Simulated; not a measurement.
**Al(111)/C(110) interface (116 atoms): support functions against a reference**

Aim: test how closely localised support functions follow the reference on Al(111)/C(110) interface (116 atoms), and at what cost. A setting counts as converged where the r.m.s. difference of forces stays under 1 % of the r.m.s. force.

Calculated with an electronic-structure code; Kohn-Sham DFT, PBE, PAW (set soft_2), plane waves.

## (1) Set-up

The cell holds 116 atoms: 20 Al and 96 C. Its edges and angles: a = 7.577 Å, b = 9.920 Å, c = 22.532 Å, α = 90.0°, β = 90.0°, γ = 109.1°. It derives from Al and C. Fcc Al(111), 2 repeat layers, 10 surface cells, strained +0.00 and -0.00 %; diamond-structure C(110), 6 layers, 8 cells, +0.13 and -1.67 %; outer planes 1.85 Å apart, 12 Å of vacuum above; not relaxed, displaced by a Gaussian of 0.02 Å. Regions: Al, 20 atoms (20 Al); C, 96 atoms (96 C). Vacuum lies along c.

What the set-up can't give: The host structure and its lattice constant were typed by rule, without a check against the phase diagram. Beside vacuum, support functions can miss their usual error bounds without a warning. The main run has no spin polarisation, so any moments at edges, vacancies or dangling bonds can't form in it.

## (2) Plane-wave single point

This run is the reference for what follows, at a cutoff of 420 eV.

The input, input.yaml:

```yaml
crystal:
  lattice:
    - [7.5769, 0.0, 0.0]
    - [-3.24721, 9.3739, 0.0]
    - [0.0, 0.0, 22.53236]
  atoms:
    - { symbol: Al, position: [0.59826, 0.89423, 0.26669] }
    - { symbol: Al, position: [0.59606, 0.56879, 0.36948] }
    - { symbol: Al, position: [0.80171, 0.6985, 0.26898] }
    - { symbol: Al, position: [0.79798, 0.36781, 0.37093] }
    - { symbol: Al, position: [0.19718, 0.80099, 0.26719] }
    - { symbol: Al, position: [0.19806, 0.46336, 0.37062] }
    - { symbol: Al, position: [0.39873, 0.60095, 0.26716] }
    - { symbol: Al, position: [0.39393, 0.26433, 0.36977] }
    - { symbol: Al, position: [0.59609, 0.39835, 0.26669] }
    - { symbol: Al, position: [0.59948, 0.06554, 0.37026] }
    - { symbol: Al, position: [0.79637, 0.19782, 0.26528] }
    - { symbol: Al, position: [0.80041, 0.86728, 0.37098] }
    - { symbol: Al, position: [0.99661, 0.49788, 0.26702] }
    - { symbol: Al, position: [0.99885, 0.16354, 0.37059] }
    - { symbol: Al, position: [0.19764, 0.29582, 0.2647] }
    - { symbol: Al, position: [0.20005, 0.96874, 0.37044] }
    - { symbol: Al, position: [0.39903, 0.10117, 0.2677] }
    - { symbol: Al, position: [0.39711, 0.76216, 0.3686] }
    - { symbol: Al, position: [0.99626, 0.00057, 0.26673] }
    - { symbol: Al, position: [0.99083, 0.6645, 0.3706] }
    - { symbol: C, position: [0.10617, 0.27666, 0.45354] }
    - { symbol: C, position: [0.72635, 0.05689, 0.45215] }
    - { symbol: C, position: [0.85934, 0.08876, 0.50755] }
    - { symbol: C, position: [0.98256, 0.2475, 0.50887] }
    - { symbol: C, position: [0.10925, 0.27513, 0.56546] }
    - { symbol: C, position: [0.73737, 0.06027, 0.56407] }
    - { symbol: C, position: [0.85638, 0.09299, 0.62127] }
    - { symbol: C, position: [0.98029, 0.24482, 0.62249] }
    - { symbol: C, position: [0.11154, 0.28343, 0.67771] }
    - { symbol: C, position: [0.73469, 0.06151, 0.67738] }
    - { symbol: C, position: [0.85905, 0.09034, 0.73419] }
    - { symbol: C, position: [0.984, 0.24783, 0.73221] }
    - { symbol: C, position: [0.11037, 0.52978, 0.45383] }
    - { symbol: C, position: [0.72909, 0.30983, 0.45226] }
    - { symbol: C, position: [0.85747, 0.33809, 0.50839] }
    - { symbol: C, position: [0.99009, 0.49974, 0.50823] }
    - { symbol: C, position: [0.10668, 0.52981, 0.56426] }
    - { symbol: C, position: [0.73631, 0.31307, 0.56415] }
    - { symbol: C, position: [0.86069, 0.33848, 0.6192] }
    - { symbol: C, position: [0.98427, 0.49614, 0.62187] }
    - { symbol: C, position: [0.1112, 0.53161, 0.67753] }
    - { symbol: C, position: [0.73698, 0.30927, 0.67685] }
    - { symbol: C, position: [0.85735, 0.34052, 0.73356] }
    - { symbol: C, position: [0.98957, 0.49884, 0.73477] }
    - { symbol: C, position: [0.60673, 0.15391, 0.4531] }
    - { symbol: C, position: [0.23411, 0.9322, 0.4531] }
    - { symbol: C, position: [0.35992, 0.96488, 0.50745] }
    - { symbol: C, position: [0.47825, 0.11912, 0.5088] }
    - { symbol: C, position: [0.61115, 0.15433, 0.56514] }
    - { symbol: C, position: [0.23404, 0.93781, 0.56481] }
    - { symbol: C, position: [0.35722, 0.96527, 0.62108] }
    - { symbol: C, position: [0.48447, 0.12545, 0.61988] }
    - { symbol: C, position: [0.60595, 0.15384, 0.67799] }
    - { symbol: C, position: [0.23255, 0.93584, 0.67713] }
    - { symbol: C, position: [0.35707, 0.96333, 0.73597] }
    - { symbol: C, position: [0.48512, 0.1219, 0.73432] }
    - { symbol: C, position: [0.1069, 0.77363, 0.4536] }
    - { symbol: C, position: [0.73542, 0.55743, 0.45278] }
    - { symbol: C, position: [0.85694, 0.59114, 0.5086] }
    - { symbol: C, position: [0.98223, 0.74629, 0.50782] }
    - { symbol: C, position: [0.11679, 0.77823, 0.56587] }
    - { symbol: C, position: [0.73025, 0.5608, 0.56465] }
    - { symbol: C, position: [0.85538, 0.59397, 0.61985] }
    - { symbol: C, position: [0.98539, 0.74763, 0.62145] }
    - { symbol: C, position: [0.10681, 0.777, 0.67805] }
    - { symbol: C, position: [0.72846, 0.56032, 0.67742] }
    - { symbol: C, position: [0.86155, 0.59271, 0.7325] }
    - { symbol: C, position: [0.9853, 0.74765, 0.73483] }
    - { symbol: C, position: [0.60844, 0.40547, 0.45257] }
    - { symbol: C, position: [0.23214, 0.18581, 0.45041] }
    - { symbol: C, position: [0.35807, 0.21436, 0.50983] }
    - { symbol: C, position: [0.48522, 0.37224, 0.50839] }
    - { symbol: C, position: [0.60817, 0.40448, 0.56513] }
    - { symbol: C, position: [0.23042, 0.18435, 0.5639] }
    - { symbol: C, position: [0.35409, 0.21783, 0.62147] }
    - { symbol: C, position: [0.48446, 0.37136, 0.62173] }
    - { symbol: C, position: [0.60798, 0.3997, 0.67866] }
    - { symbol: C, position: [0.23331, 0.1812, 0.67711] }
    [... 32 atom lines left out ...]
    - { symbol: C, position: [0.35457, 0.71834, 0.62002] }
    - { symbol: C, position: [0.48835, 0.87601, 0.62041] }
    - { symbol: C, position: [0.60995, 0.90521, 0.67601] }
    - { symbol: C, position: [0.23458, 0.68466, 0.67706] }
    - { symbol: C, position: [0.36206, 0.71385, 0.73403] }
    - { symbol: C, position: [0.48352, 0.87652, 0.73431] }
kpoints:
  mp_grid: { grid: [2, 2, 1] }
hamiltonian:
  xc: pbe
scf:
  occupations: { method: gaussian, width: 0.05 }
output:
  forces: true
  populations: true
  dos:
    method: { smearing: { sigma: 0.08 } }
    de: 0.1
    projected:
      site_lists:
        Al: [0, 1, 2, 3, 4, 5, 6, 7, 8, 9, 10, 11, 12, 13, 14, 15, 16, 17, 18, 19]
        C: [C]
  eigenvalues: true
  write_density: true
  write_potential: true
  volumetric_format: npy
```

Command:

```console
$ dft run input.yaml --threads 4 --pin off --max-ram 8192MiB --backend cpu --events-out ev --progress --plain --runs-dir out
```

Numbers of over 12 decimals in the logs are rounded to 6 here.

The program printed:

```text
Engine: dft, aarch64-unknown-linux-gnu
Pseudopotentials: kind: paw
Pseudopotential: Al, paw, valence charge 3, recommended cutoff 420 eV (normal), Al.paw
Pseudopotential: C, paw, valence charge 4, recommended cutoff 420 eV (normal), C.paw
Functional definition: PBE
  parameter kappa = 0.804
  parameter beta = 0.066725
  exchange = pbe_x(kappa = kappa, mu = beta*pi^2/3)
  correlation = pbe_c(beta = beta)
Crystal: 116 atoms, lattice volume = 1600.363 Å³
Basis set: ecut = 420 eV, 31277 PW (Γ), exchange–correlation on 108×144×320 points (8 copies of the dense FFT grid, shifted against one another)
Bands: 338, of which v1, the nominal top of the filled ones, is band 222 counted from 1 (221 counted from 0)
Symmetry: 1 space group operations
Space group: P1 (ITA 1), of the structure as read, at distance tolerance 1.2e-4 Å
k-points: 4
Non-local potential: Al, projectors of the file, l = 0: 2, l = 1: 2, l = 2: 1
Non-local potential: C, projectors of the file, l = 0: 2, l = 1: 2, l = 2: 1
PAW form: soft (Blöchl's): semilocal exchange-correlation on the pseudo side does not see the compensation charge
PAW one-centre angular grid: Al, 110 points (default); XC on 64 Gauss nodes
PAW one-centre angular grid: C, 110 points (default); XC on 64 Gauss nodes
Initial density: superposition of atomic densities (neutral atoms: chi_scale 0, normalization atom), corrected by the library's trained network
Initial wavefunctions: pseudopotential atomic-orbital guess
Functional: x = pbe(κ = 0.804, μ = 0.219515), c = pbe(β = 0.066725)
SCF iter   1: F=—  HF=-34776.635751 eV  |F-HF|=—  |Δ(HF+E_count)|=         —  Δρ=1.94e-2  dr2=1.05e2  ethr=1.77e-3  ⟨swp⟩=8.0  Hψ=7533  notcnv=0  defer=344
preconditioner: auto → LDOS  [metal: Δε(μ)=0.018 eV  Ē_g=13.536 eV  σ=0.050 eV  W_gap=0.20  n_scr=298 (ndim 8)  ℏωp=19.6 eV  f_vac=0.377  D(μ)=33.89/eV (n_scr^D=212)  β→1.0]
SCF iter   2: F=—  HF=-34774.630649 eV  |F-HF|=—  |Δ(HF+E_count)|=    2.01e0  Δρ=1.03e-2  dr2=4.24e0  ethr=1.77e-3  ⟨swp⟩=2.5  Hψ=1970  notcnv=0  defer=401
SCF iter   3: F=—  HF=-34774.355244 eV  |F-HF|=—  |Δ(HF+E_count)|=   2.75e-1  Δρ=4.28e-3  dr2=6.53e-1  ethr=9.55e-4  ⟨swp⟩=2.5  Hψ=1622  notcnv=0  defer=408
SCF iter   4: F=—  HF=-34774.313772 eV  |F-HF|=—  |Δ(HF+E_count)|=   4.15e-2  Δρ=1.32e-3  dr2=8.37e-2  ethr=1.47e-4  ⟨swp⟩=3.0  Hψ=1759  notcnv=0  defer=422
SCF iter   5: F=—  HF=-34774.311305 eV  |F-HF|=—  |Δ(HF+E_count)|=   2.47e-3  Δρ=4.94e-4  dr2=1.13e-2  ethr=1.88e-5  ⟨swp⟩=2.2  Hψ=1780  notcnv=0  defer=422
SCF iter   6: F=—  HF=-34774.311248 eV  |F-HF|=—  |Δ(HF+E_count)|=   5.77e-5  Δρ=2.78e-4  dr2=6.30e-3  ethr=2.54e-6  ⟨swp⟩=2.2  Hψ=1962  notcnv=0  defer=422
SCF iter   7: F=—  HF=-34774.310966 eV  |F-HF|=—  |Δ(HF+E_count)|=   2.81e-4  Δρ=1.40e-4  dr2=6.48e-4  ethr=1.42e-6  ⟨swp⟩=2.2  Hψ=1105  notcnv=0  defer=422
SCF iter   8: F=—  HF=-34774.310982 eV  |F-HF|=—  |Δ(HF+E_count)|=   1.56e-5  Δρ=7.03e-5  dr2=2.06e-4  ethr=1.46e-7  ⟨swp⟩=3.0  Hψ=1728  notcnv=0  defer=422
SCF iter   9: F=—  HF=-34774.310979 eV  |F-HF|=—  |Δ(HF+E_count)|=   3.40e-6  Δρ=3.24e-5  dr2=3.35e-5  ethr=4.65e-8  ⟨swp⟩=2.0  Hψ=1323  notcnv=0  defer=422
SCF iter  10: F=—  HF=-34774.311692 eV  |F-HF|=—  |Δ(HF+E_count)|=   7.13e-4  Δρ=1.69e-5  dr2=8.30e-6  ethr=7.54e-9  ⟨swp⟩=2.5  Hψ=2048  notcnv=0  defer=422
SCF iter  11: F=—  HF=-34774.311694 eV  |F-HF|=—  |Δ(HF+E_count)|=   2.07e-6  Δρ=9.15e-6  dr2=2.27e-6  ethr=1.87e-9  ⟨swp⟩=2.2  Hψ=1626  notcnv=0  defer=422
SCF iter  12: F=—  HF=-34774.311695 eV  |F-HF|=—  |Δ(HF+E_count)|=   1.59e-6  Δρ=4.50e-6  dr2=5.48e-7  ethr=5.11e-10  ⟨swp⟩=2.5  Hψ=1647  notcnv=0  defer=422
SCF iter  13: F=—  HF=-34774.311696 eV  |F-HF|=—  |Δ(HF+E_count)|=   3.04e-7  Δρ=2.41e-6  dr2=1.61e-7  ethr=1.23e-10  ⟨swp⟩=2.5  Hψ=1899  notcnv=0  defer=422
SCF iter  14: F=-34774.311696 eV  HF=-34774.311696 eV  |F-HF|=1.14e-8  |Δ(HF+E_count)|=   8.01e-8  Δρ=1.07e-6  dr2=3.27e-8  ethr=2.25e-11  ⟨swp⟩=36.8  Hψ=16831  notcnv=0
SCF 1 converged in 14 iterations: F = -34774.311696 eV  dr2 = 3.27e-8
  greatest PAW one-centre occupation: 0.654 electrons in one spin orbital (limit 2), on the C atom at site 98 (counted from 0), in its partial waves of l = 0
WARN: The output density's exchange-correlation potential varies sharply where the density is thin. Do not read a vacuum level from v_tot or v_xc, or from such a field of the output density. On a cell that repeats whose density bears no net charge and no dipole along the vacuum's axis use v_es (v_loc + v_h of the components); [...]
SCF converged after 14 iterations
Free energy (F): -34774.311696 eV
Harris-Foulkes:  -34774.311696 eV  (|F-HF|=1.14e-8)
Internal energy: -34774.290847 eV  (E = F + TS)
E sigma→0 (E₀):  -34774.301271 eV
Entropy (-TS):   -0.020849 eV (-0.180 meV/atom)
Fermi energy:    3.978078 eV
--- Per-component energies (eV) ---
  E_band       = -1842.572239
  E_kinetic    = 9187.319492
  E_local      = -300377.344753  (includes V_loc(G=0)·N_el)
  E_nonlocal   = 2771.607609
  E_hartree    = 146796.163248
  E_xc         = -5421.045324
  E_vxc        = -6317.062741  (∫ρ·V_xc dr)
  E_paw        = -18861.394070  (= ΣΔE_a)
  E_vpaw       = -699.431564  (= ΣTr[D̂ρ^β])
  E_aug_tail   = 0.000714  (compensation charges beyond the density's cutoff)
  E_ewald      = 131130.402238
  E_smearing   = -0.020849  (= −TS)
  E_closure    = 0.000000  (closes the sum)
  Σ components = -34774.311696   (vs F -34774.311696, Δ=0.00e0)
--- Forces (eV/Å), atoms counted from 1 ---
  atom   1  Al    -0.03354299     0.23020651     0.21002029
  atom   2  Al     0.01062115    -0.64675540     0.36022543
  atom   3  Al    -0.08901302    -0.00932608    -0.04764498
  atom   4  Al     0.58497940     0.57115102    -0.73361231
  atom   5  Al     0.02390284    -0.00591949     0.17342539
  atom   6  Al    -0.59159759     0.14690931    -1.01864901
  atom   7  Al    -0.03014817    -0.20519642     0.08120988
  atom   8  Al     0.55647886     0.36689704     1.37161528
  atom   9  Al     0.07591462     0.13431786     0.25623926
  atom  10  Al    -0.16794764    -0.40669750    -0.03131615
  atom  11  Al    -0.00689936     0.05291124     0.25245253
  atom  12  Al     0.59103937     0.67138457    -0.74404109
  atom  13  Al     0.04902136     0.00987210     0.20683042
  atom  14  Al    -0.58310378    -0.22715721     1.17159406
[...]
atom 115  C      3.56189834     1.93942775    -1.64225789
  atom 116  C     -3.35995492    -2.51323323    -1.64012696
  max |Σ_I F_I| component: 6.45e-5 eV/Å
--- Band table (eV) ---
  k-point 0: bands = ["-17.4257", "-16.1351", "-16.0997", "-15.9735", [... 322 levels ...], "11.8639", "11.9541", "11.9579", "11.9630", "12.0098", "12.0202", "12.0553", "12.1015", "12.1450", "12.1698", "12.2292", "12.3093"]
[...]
--- Löwdin populations: 116 sites ---
  site symbol       q [e]
     0     Al      2.9426
     1     Al      2.6471
     2     Al      2.9423
[...]
115      C      3.9870
  spilling = 0.006574 (of n_electrons = 444.000000)
```

Wall time 2.4 min (4 threads of Arm Neoverse V1, shared host); peak memory 5.9 GiB; 9.2 min of CPU time.

Reading the cycles: dr2 is the Hartree energy of the density residual (eV), the measure of convergence; HF is the Harris–Foulkes estimate of the energy, which meets the free energy F at convergence.

The program notes that it cut back its work space to fit the memory limit and the exchange-correlation potential is rough where the density is thin.

The run gave:

| Item | Value |
| --- | --- |
| free energy | -34774.3117 eV |
| free energy per atom | -299.7785 eV/atom |
| SCF cycles | 14 |
| r.m.s. force component | 1.392 eV/Å |
| longest force | 5.306 eV/Å |
| Fermi energy | 3.978 eV |
| levels partly filled by over 2 per cent | 4 |
| spilling of the projection | 0.006574 |

The r.m.s. force component of 1.4 eV/Å sets the scale for the differences below.

## (3) Support functions medium

With localised support functions most steps grow linearly with size, though the diagonalisation grows faster unless the density matrix is cut; this run measures error and cost at this size.

This step: Kohn-Sham DFT, PBE, PAW (set soft_2), localised support functions (medium).

input.yaml, the sections that differ from step 2:

```yaml
scf:
  occupations: { method: gaussian, width: 0.05 }
  eigensolver: { kind: { support_functions: { accuracy: medium } } }
  mixing: { beta: 0.2 }
  max_iter: 150
output:
  forces: true
# crystal, kpoints, hamiltonian: as in step 2
```

The program printed:

```text
Warning: scf.eigensolver.kind.support_functions: disabling space-group detection — the functions' gradient is summed over unrotated k-points, so no spatial operation reduces the k-mesh or symmetrises the density; time reversal is kept, so that k and −k are solved as one point where they differ and the mesh holds both, and exact exchange and, on two spinor components, a DFT+U term hold to it where the run has them: [...]
settings of this run that can trade accuracy for cost: scf.eigensolver.kind.support_functions [...]
[...]
Crystal: 116 atoms, lattice volume = 1600.363 Å³
Basis set: ecut = 420 eV, 31277 PW (Γ), exchange–correlation on 108×144×320 points (8 copies of the dense FFT grid, shifted against one another)
Bands: 267, of which v1, the nominal top of the filled ones, is band 222 counted from 1 (221 counted from 0)
Symmetry: 1 space group operations
k-points: 4
[...]
SCF iter   1: F=—  HF=-34786.395584 eV  |F-HF|=—  |Δ(HF+E_count)|=         —  Δρ=8.26e-2  dr2=4.00e2  ethr=1.00e-1
[...]
SCF iter  21: F=—  HF=-34774.683838 eV  |F-HF|=—  |Δ(HF+E_count)|=   5.28e-4  Δρ=1.31e-5  dr2=2.88e-6  ethr=2.11e-9  κ⁻¹=5.5e-5(r=7)
SCF iter  22: F=-34774.683838 eV  HF=-34774.683838 eV  |F-HF|=4.40e-8  |Δ(HF+E_count)|=   2.58e-7  Δρ=8.80e-6  dr2=1.06e-6  ethr=6.48e-10
SCF 1 converged in 22 iterations: F = -34774.699127 eV  dr2 = 1.06e-6
[...]
SCF converged after 22 iterations
Stability not checked: this state was not tested for a lower state beside it, because the mixer in use, unlike msr1, does not test its closes by its own steps (another_mixer; see scf.mixing.algorithm and scf.lower_state_search)
Free energy (F): -34774.699127 eV
[...]
Internal energy: -34774.678294 eV  (E = F + TS)
E sigma→0 (E₀):  -34774.688711 eV
Entropy (-TS):   -0.020833 eV (-0.180 meV/atom)
Fermi energy:    3.978134 eV
[...]
Σ components = -34774.699127   (vs F -34774.699127, Δ=0.00e0)
--- Forces (eV/Å), atoms counted from 1 ---
  atom   1  Al    -0.03369933     0.22970222     0.21080379
  atom   2  Al     0.01050505    -0.64654554     0.36025093
  atom   3  Al    -0.08904007    -0.00934943    -0.04717446
  atom   4  Al     0.58445729     0.57082174    -0.73235714
[...]
atom 116  C     -3.35831513    -2.51314615    -1.64100409
  max |Σ_I F_I| component: 6.75e-3 eV/Å
--- Band table (eV) ---
[...]
guard bands above this table: 39 of the run's 267 bands (output.publish_guard_bands: true publishes all)
[...]
```

Elapsed: 2.9 min, on 4 threads; peak memory 3.3 GiB.

The program notes that the band table was not solved further than the SCF left it and it switched symmetry off.

Keys that differ from the reference: support_functions.accuracy = "medium", scf.max_iter = 150 and scf.mixing.beta = 0.2.

Forces differ from the reference by 0.59 meV/Å r.m.s., 0.043 % of their size, well within a tolerance of 1 %; the energy by -3.3 meV/atom. The two runs also began from different starting densities, which bears on cycles and time.

## (4) Support functions low

With localised support functions most steps grow linearly with size, though the diagonalisation grows faster unless the density matrix is cut; this run measures error and cost at this size.

This step: Kohn-Sham DFT, PBE, PAW (set soft_2), localised support functions (low).

input.yaml, the sections that differ from step 3:

```yaml
scf:
  occupations: { method: gaussian, width: 0.05 }
  eigensolver: { kind: { support_functions: { accuracy: low } } }
  mixing: { beta: 0.2 }
  max_iter: 150
# crystal, kpoints, hamiltonian, output: as in step 3
```

The program printed:

```text
[...]
Crystal: 116 atoms, lattice volume = 1600.363 Å³
Basis set: ecut = 420 eV, 31277 PW (Γ), exchange–correlation on 108×144×320 points (8 copies of the dense FFT grid, shifted against one another)
Bands: 267, of which v1, the nominal top of the filled ones, is band 222 counted from 1 (221 counted from 0)
Symmetry: 1 space group operations
k-points: 4
[...]
SCF iter   1: F=—  HF=-34786.384405 eV  |F-HF|=—  |Δ(HF+E_count)|=         —  Δρ=8.26e-2  dr2=4.00e2  ethr=1.00e-1
[...]
SCF iter  19: F=—  HF=-34774.681719 eV  |F-HF|=—  |Δ(HF+E_count)|=   6.92e-4  Δρ=3.44e-5  dr2=2.40e-5  ethr=1.31e-8  κ⁻¹=7.1e-5(r=7)
SCF iter  20: F=-34774.682335 eV  HF=-34774.682336 eV  |F-HF|=1.48e-6  |Δ(HF+E_count)|=   6.18e-4  Δρ=1.84e-5  dr2=9.32e-6  ethr=5.41e-9
SCF 1 converged in 20 iterations: F = -34774.699127 eV  dr2 = 9.32e-6
[...]
SCF converged after 20 iterations
[...]
Free energy (F): -34774.699127 eV
[...]
Internal energy: -34774.678299 eV  (E = F + TS)
E sigma→0 (E₀):  -34774.688713 eV
Entropy (-TS):   -0.020828 eV (-0.180 meV/atom)
Fermi energy:    3.977819 eV
[...]
Σ components = -34774.699127   (vs F -34774.699127, Δ=0.00e0)
--- Forces (eV/Å), atoms counted from 1 ---
  atom   1  Al    -0.03375898     0.22976195     0.21086295
  atom   2  Al     0.01052761    -0.64658837     0.36020026
  atom   3  Al    -0.08909599    -0.00928986    -0.04708046
  atom   4  Al     0.58454637     0.57072116    -0.73198216
[...]
atom 116  C     -3.35825468    -2.51318131    -1.64093160
  max |Σ_I F_I| component: 8.37e-3 eV/Å
--- Band table (eV) ---
[...]
```

Run time: 2.7 min. Hardware: 4 threads; peak memory 3.3 GiB.

Keys that differ from the reference: support_functions.accuracy = "low", scf.max_iter = 150 and scf.mixing.beta = 0.2.

Forces differ from the reference by 0.59 meV/Å r.m.s., 0.043 % of their size, well within a tolerance of 1 %; the energy by -3.3 meV/atom. The two runs also began from different starting densities, which bears on cycles and time.

(Part 1 of 3 ends here.)

[Logs are printed without paths, hosts, clocks, repeated set-up lines and the standing remarks that a program may print on its own settings, such as how far it seeks lower states.]

[Hosts, paths, dates, database ids (printed as entryN), source tags and the programs' standing remarks are cut or masked in the printed files.]
